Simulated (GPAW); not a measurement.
Entries from a set of simulations; values are calculated unless marked as measured.

```
CrGe2As4 monolayer: simulated STM images
1.0
     3.64720    0.00000    0.00000
    -1.82360    3.15857    0.00000
     0.00000    0.00000   28.10310
As Ge Cr
4 2 1
Direct
  0.00000 0.00000 0.32025
  0.33333 0.66667 0.45112
  0.33333 0.66667 0.54888
  0.00000 0.00000 0.67975
  0.33333 0.66667 0.36312
  0.33333 0.66667 0.63688
  0.00000 0.00000 0.50000
# method: GPAW, PAW setups; slab in vacuum (and 1 further level or step)
# program: GPAW 26.7.0
# settings of one run: mode pw, cutoff 400 eV, PBE, k mesh (9, 9), fermi-dirac smearing, smearing width 0.05 eV, nbands 200, dipole on, probe 6.8 Å, height 3.5 Å, vac 9 Å, STM (-1, 1) V
# cost: 3 runs, 49 min in all on 1 thread of Arm Neoverse V1, shared host (the runs of this entry)
# notes: This run has no spin polarisation, although Cr can carry a moment. The runs had no spin polarisation, so a magnetic state, which thin layers of d-metal atoms can have, wasn’t tested. The layer’s cell and atoms come from the relaxation; spin-orbit coupling and temperature are left out.
# work function, upper and lower face: 4.837 and 4.820 eV
# dipole along the normal: 6.7e-4 e Å, near the numerical noise
# corrugation at -1 V: 0.197 Å
# corrugation at 1 V: 0.342 Å
```

[Logs are printed without paths, hosts, clocks, repeated set-up lines and the standing remarks that a program may print on its own settings, such as how far it seeks lower states.]

[Hosts, paths, dates, database ids (printed as entryN), source tags and the programs' standing remarks are cut or masked in the printed files.]
